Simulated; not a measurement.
# LaGaO3/LaScO3: band offsets and transmission through a thin layer, part 5 of 5

Wanted: offsets, T(E) and decay with thickness for LaGaO3/LaScO3. The lead is LaGaO3 perovskite(001) and the layer set into it LaScO3 perovskite(001), on a common net of side 4.07 Å (+3.6 % and +0.0 % against typed lattice constants near PBE's). Layer spacings come from each crystal relaxed along the normal on that net, and the joins take the mean spacing. The first steps treat the bulk crystals alone. PBEsol has lattice constants of its own, so the true strain differs.

PBEsol DFT, plane waves, PAW files (the session's first sound run).

So far. Step 13 (Relaxing the interfaces): The largest force component on a free atom ends at 0.0087 eV/Å. Step 14 (T(E) with relaxed joins, stack LaGaO3 10 / LaScO3 8 …): At the listed wavevectors the lead's channels close after -0.10 eV and open again at +2.49 eV (grid energies). At +2.69 eV, 0.2 eV over the upper of these grid energies, the mean transmission is 0.053, and at -0.30 eV it is 0.99.

The structure was built from a prototype and need not be the compound's stable phase.

## (15) Band offsets on the relaxed joins

This step: Band offsets by the line-up of averaged potentials, PBEsol DFT, plane waves, PAW files.

The spacings at the joins set the interface dipole, so the alignment is repeated on the relaxed stack.

align.yaml reads:

```yaml
offset:
  left: { bulk: { run: LaGaO3.run }, window: [5.312, 11.558], period: 3.734 }
  right:
    bulk: { run: LaScO3.run }
    window: [23.051, 28.366]
    period: 4.003
  interface: { run: relaxed.run, axis: 3 }
```

Run with:

```sh
> dft align-bands align.yaml -- --threads 8 --pin off
```

Numbers of over 12 decimals in the logs are rounded to 6 here.

Log:

```text
valence offset +0.172 eV, conduction offset +0.262 eV (right less left)
[...]
line-up -0.1623 eV
```

Run time: 0.16 s. Hardware: 8 threads of AMD EPYC 9R45, shared host.

This step gave:

```
valence-band offset                            : 0.1717 eV
conduction-band offset                         : 0.2619 eV
line-up of the mean potentials                 : -0.1623 eV
climb of the potential across the left window  : 0.006536 eV
climb of the potential across the right window : 0.02395 eV
```

The valence offset is +0.17 eV. Inside the windows the averaged potential varies by 0.027 eV at most, within the program's limit of 0.03 eV. By hand: the valence edge lies +4.973 eV from the mean potential in the first crystal and +5.307 eV in the second, and the means differ by -0.162 eV across the join, so the offset is (+5.307) − (+4.973) + (-0.162) = +0.172 eV.

## (16) A repeat with changed settings

This step: PBEsol DFT, plane waves, PAW files; ballistic transmission by layer matching, the first crystal as both leads; changed: scf.occupations.method = "gaussian", scf.occupations.width = 0.001, scf.algorithm = "direct_min", crystal.symmetry = {"detect": false}.

System of this step: LaGaO3 (10) / LaScO3 (2). The cell holds 30 atoms: 18 O, 6 La, 5 Ga and 1 Sc. Its edges and angles: a = 4.070 Å, b = 4.070 Å, c = 22.673 Å, α = 90.0°, β = 90.0°, γ = 90.0°. Regions: 0: LaGaO3, 25 atoms (15 O, 5 La and 5 Ga); 1: LaScO3, 5 atoms (3 O, 1 La and 1 Sc). The structure's axis is c.

This run repeats an earlier one, its twin (the barrier run, LaGaO3 10 / LaScO3 2), with four settings changed (scf.occupations.method, crystal.symmetry.detect, scf.occupations.width, scf.algorithm; files written aside). It is meant to test how the run responds to these settings. Where the input is shown as a difference, that is against the step before, not the twin.

input.yaml reads:

```yaml
crystal:
  lattice:
    - [4.07, 0.0, 0.0]
    - [0.0, 4.07, 0.0]
    - [0.0, 0.0, 22.6727935701]
  atoms:
    - { symbol: O, position: [0.5, 0.5, 0.0] }
    - { symbol: La, position: [0.0, 0.0, 0.0] }
    - { symbol: O, position: [0.5, 0.0, 0.0823444534] }
    - { symbol: O, position: [0.0, 0.5, 0.0823444534] }
    - { symbol: Ga, position: [0.5, 0.5, 0.0823444534] }
    - { symbol: O, position: [0.5, 0.5, 0.1646889067] }
    - { symbol: La, position: [0.0, 0.0, 0.1646889067] }
    - { symbol: O, position: [0.5, 0.0, 0.2470333601] }
    - { symbol: O, position: [0.0, 0.5, 0.2470333601] }
    - { symbol: Ga, position: [0.5, 0.5, 0.2470333601] }
    - { symbol: O, position: [0.5, 0.5, 0.3293778135] }
    - { symbol: La, position: [0.0, 0.0, 0.3293778135] }
    - { symbol: O, position: [0.5, 0.0, 0.4117222668] }
    - { symbol: O, position: [0.0, 0.5, 0.4117222668] }
    - { symbol: Ga, position: [0.5, 0.5, 0.4117222668] }
    - { symbol: O, position: [0.5, 0.5, 0.4940667202] }
    - { symbol: La, position: [0.0, 0.0, 0.4940667202] }
    - { symbol: O, position: [0.5, 0.0, 0.5764111736] }
    - { symbol: O, position: [0.0, 0.5, 0.5764111736] }
    - { symbol: Ga, position: [0.5, 0.5, 0.5764111736] }
    - { symbol: O, position: [0.5, 0.5, 0.6587556269] }
    - { symbol: La, position: [0.0, 0.0, 0.6587556269] }
    - { symbol: O, position: [0.5, 0.0, 0.7411000803] }
    - { symbol: O, position: [0.0, 0.5, 0.7411000803] }
    - { symbol: Ga, position: [0.5, 0.5, 0.7411000803] }
    - { symbol: O, position: [0.5, 0.5, 0.8264111736] }
    - { symbol: La, position: [0.0, 0.0, 0.8264111736] }
    - { symbol: O, position: [0.5, 0.0, 0.9146889067] }
    - { symbol: O, position: [0.0, 0.5, 0.9146889067] }
    - { symbol: Sc, position: [0.5, 0.5, 0.9146889067] }
  symmetry: { detect: false }
kpoints:
  mp_grid: { grid: [6, 6, 1] }
scf:
  occupations: { method: gaussian, width: 0.001 }
  max_iter: 120
  algorithm: direct_min
hamiltonian:
  xc: pbesol
output:
  eigenvalues: true
  transmission:
    leads: [[10, 15]]
    kpoints: [[0.0, 0.0], [0.5, 0.5]]
    e_range: [-1.5, 4.5]
    de: 0.07
  write_potential: true
  write_density: true
  volumetric_format: npy
```

Run with:

```sh
> dft run input.yaml --threads 8 --pin off --max-ram 20480MiB --backend cpu --events-out ev --progress --plain --runs-dir out
```

Log:

```text
[...]
Crystal: 30 atoms, lattice volume = 375.573 Å³
Basis set: ecut = 420 eV, 7371 PW (Γ)
Bands: 155, of which v1, the nominal top of the filled ones, is band 125 counted from 1 (124 counted from 0)
Symmetry: 1 space group operations
k-points: 20 of 36 (time reversal used)
[...]
SCF iter   1: F=—  HF=-67927.907166 eV  |F-HF|=—  |Δ(HF+E_count)|=         —  Δρ=1.84e-2  dr2=1.11e0  ethr=1.77e-3  ⟨swp⟩=5.0  Hψ=14086  notcnv=0
[...]
SCF iter   8: F=-67927.653077 eV  HF=-67927.653077 eV  |F-HF|=2.17e-8  |Δ(HF+E_count)|=   8.05e-8  Δρ=2.36e-6  dr2=2.23e-8  ethr=1.51e-10  ⟨swp⟩=5.8  Hψ=7180  notcnv=0  defer=118
SCF 1 converged in 8 iterations: F = -67927.653077 eV  dr2 = 2.23e-8
[...]
transmission: 18 of 72 steps passed
transmission: 31 of 72 steps passed
[...]
transmission: 72 of 72 steps passed
SCF converged after 8 iterations
Stability not checked: this state was not tested for a lower state beside it, because a direct minimisation reached the state, and no test of it is asked (direct_minimisation; see scf.lower_state_search)
Free energy (F): -67927.653077 eV
[...]
Internal energy: -67927.653077 eV  (E = F + TS)
E sigma→0 (E₀):  -67927.653077 eV
Fermi energy:    11.963827 eV
[...]
--- Band table (eV; the first three rows and the last of 20) ---
  k-point 0: bands = [... 121 lower, 10.2957, 10.2957, 10.6074, 10.6074, 13.2548, 13.6307, 13.6938, 13.9043, ... 26 higher]
  k-point 1: bands = [... 121 lower, 10.1903, 10.3205, 10.3965, 10.4991, 13.6229, 13.8208, 13.8863, 13.9904, ... 26 higher]
  k-point 2: bands = [... 121 lower, 10.3221, 10.3801, 10.4494, 10.5248, 13.9688, 13.9803, 14.0555, 14.0806, ... 26 higher]
  k-point 19: bands = [... 121 lower, 10.3575, 10.4295, 10.6728, 10.6728, 13.9836, 13.9836, 14.0493, 14.1365, ... 26 higher]
--- Transmission ---
  basis      : 145 plane waves across, 36 finite elements along
  points     : 2, as listed
[...]
channels       : 0.000000e0 a spin
[...]
slowest decay  : 0.2740 /Å at (0.0000, 0.0000)
  junction   : crystal 0 to crystal 0, 10.97 to 29.91 Å
    transmission   : 0.000000e0 a spin
[...]
```

Run time: 39 s. Hardware: 8 threads; peak memory 4.5 GiB; 4.9 min of CPU time.

Numbers from this step:

```yaml
free_energy: -67927.6531 eV
fermi_energy: 11.96 eV
potential_step_in_the_lower_lead: 16.3 meV
```

One spin. The transmission, mean over the listed wavevectors by energy, zero at the Fermi level:

```csv
energy (eV),"transmission, mean over the listed wavevectors"
-1.5000,1.11
-1.2200,0
-1.0100,0
-0.7300,0
-0.5200,0
-0.2400,0
-0.0300,0
0.2500,0
0.5300,0
0.7400,0
1.0200,0
1.2300,0
1.5100,0.423
1.7200,0.446
1.7900,0.450
2.0000,0.0646
2.2800,0.0704
2.4900,0.143
2.7700,0.603
2.9800,1.05
3.2600,1.05
3.4000,2.50
3.4700,2.47
3.7500,2.31
4.0300,2.99
4.2400,2.53
```

The transmission at the Fermi level comes to 0. At the computed energies it stays below 0.01 from -1.22 to 1.23 eV.

## (17) The same cell, other settings: output.transmission.temperature = 400.0

This step: PBEsol DFT, plane waves, PAW files; ballistic transmission by layer matching, the first crystal as both leads; changed: output.transmission.temperature = 400.0.

This run repeats an earlier one, its twin (the barrier run, LaGaO3 10 / LaScO3 2), with one setting changed (output.transmission.temperature; files written aside). It is meant to test how the leads' temperature enters. Where the input is shown as a difference, that is against the step before, not the twin.

Edit input.yaml of step 16 so:

```diff
@@ -36,3 +36,2 @@
     - { symbol: Sc, position: [0.5, 0.5, 0.9146889067] }
-  symmetry: { detect: false }
 kpoints:
@@ -40,5 +39,4 @@
 scf:
-  occupations: { method: gaussian, width: 0.001 }
+  occupations: { method: fixed }
   max_iter: 120
-  algorithm: direct_min
 hamiltonian:
@@ -52,2 +50,3 @@
     de: 0.07
+    temperature: 400.0
   write_potential: true
```

Log:

```text
[...]
Crystal: 30 atoms, lattice volume = 375.573 Å³
Basis set: ecut = 420 eV, 7371 PW (Γ)
Bands: 155, of which v1, the nominal top of the filled ones, is band 125 counted from 1 (124 counted from 0)
Symmetry: 8 space group operations
[...]
k-points: 10 of 36
[...]
SCF iter   1: F=—  HF=-67927.920777 eV  |F-HF|=—  |Δ(HF+E_count)|=         —  Δρ=1.86e-2  dr2=1.13e0  ethr=1.77e-3  ⟨swp⟩=3.2  Hψ=5262  notcnv=0  defer=187
[...]
SCF iter   9: F=-67927.653077 eV  HF=-67927.653077 eV  |F-HF|=1.62e-8  |Δ(HF+E_count)|=   3.29e-8  Δρ=2.73e-6  dr2=3.63e-8  ethr=4.00e-11  ⟨swp⟩=12.1  Hψ=6843  notcnv=0
SCF 1 converged in 9 iterations: F = -67927.653077 eV  dr2 = 3.63e-8
[...]
transmission: 18 of 68 steps passed
transmission: 31 of 68 steps passed
[...]
transmission: 68 of 68 steps passed
SCF converged after 9 iterations
Free energy (F): -67927.653077 eV
[...]
Internal energy: -67927.653077 eV  (E = F + TS)
E sigma→0 (E₀):  -67927.653077 eV
Fermi energy:    10.672799 eV
[...]
--- Band table (eV; the first three rows and the last of 10) ---
  k-point 0: bands = [... 121 lower, 10.2956, 10.2956, 10.6075, 10.6075, 13.2548, 13.6307, 13.6938, 13.9044, ... 26 higher]
  k-point 1: bands = [... 121 lower, 10.1902, 10.3205, 10.3965, 10.4992, 13.6228, 13.8208, 13.8863, 13.9904, ... 26 higher]
  k-point 2: bands = [... 121 lower, 10.3222, 10.3801, 10.4493, 10.5248, 13.9687, 13.9802, 14.0555, 14.0806, ... 26 higher]
  k-point 9: bands = [... 121 lower, 10.3575, 10.4297, 10.6728, 10.6728, 13.9835, 13.9835, 14.0493, 14.1365, ... 26 higher]
--- Transmission ---
  basis      : 145 plane waves across, 34 finite elements along
  points     : 2, as listed
[...]
channels       : 0.000000e0 a spin
[...]
slowest decay  : 0.2732 /Å at (0.0000, 0.0000)
  junction   : crystal 0 to crystal 0, 10.97 to 29.91 Å
    transmission   : 0.000000e0 a spin
[...]
```

It took 6.9 s on 8 threads; peak memory 2.4 GiB; 50 s of CPU time.

Numbers from this step:

* Fermi energy: 10.67 eV
* gap on the k-mesh: 2.582 eV
* potential step in the lower lead: 16.2 meV

One spin. Transmission, mean over the listed wavevectors against energy, zero at the highest filled level on the SCF mesh:

energy (eV), transmission, mean over the listed wavevectors and a bar:
```
    -1.50       2.58 ############################
    -1.43       2.75 ##############################
    -1.36       2.22 ########################
    -1.15       1.73 ###################
    -1.01       1.76 ###################
    -0.87       1.78 ###################
    -0.73       1.80 ####################
    -0.52       1.62 ##################
    -0.38       1.28 ##############
    -0.24       1.16 #############
    -0.03       0.78 ########
     0.11       0.00 
     0.25       0.00 
     0.46       0.00 
     0.60       0.00 
     0.74       0.00 
     0.88       0.00 
     1.09       0.00 
     1.23       0.00 
     1.37       0.00 
     1.58       0.00 
     1.72       0.00 
     1.86       0.00 
     2.07       0.00 
     2.21       0.00 
     2.35       0.00 
     2.49       0.00 
     2.70       0.38 ####
     2.84       0.43 #####
     2.98       0.45 #####
     3.05       0.45 #####
     3.19       0.41 #####
     3.33       0.05 #
     3.47       0.05 #
     3.68       0.19 ##
     3.82       0.14 ##
     3.96       0.38 ####
     4.10       0.52 ######
     4.31       1.07 ############
     4.45       1.06 ############
```

The temperature enters the conductance and not T(E) itself. No conductance was computed here for it to change.

## (18) Outcome

```
valence-band offset (barrier less lead)    : 0.118 eV
conduction-band offset (barrier less lead) : 0.208 eV
valence-band offset, relaxed joins         : 0.172 eV
conduction-band offset, relaxed joins      : 0.262 eV
```

**Reading.** On joins as laid the valence offset is +0.12 eV and the conduction offset +0.21 eV. The gaps are staggered (type II): the layer blocks electrons and collects holes. Relaxing the joins moves the cell's gap from 2.58 to 2.55 eV. The offsets join the lowest edges, whatever their valley, so carriers of one wavevector can meet a higher barrier. On relaxed joins the offsets are +0.17 and +0.26 eV, of the same type. A semilocal functional narrows gaps, and that error enters the offsets. The transmission is the mean over the listed wavevectors alone, without spin-orbit coupling.

[Logs are printed without paths, hosts, clocks, repeated set-up lines and the standing remarks that a program may print on its own settings, such as how far it seeks lower states.]

[Hosts, paths, dates, database ids (printed as entryN), source tags and the programs' standing remarks are cut or masked in the printed files.]
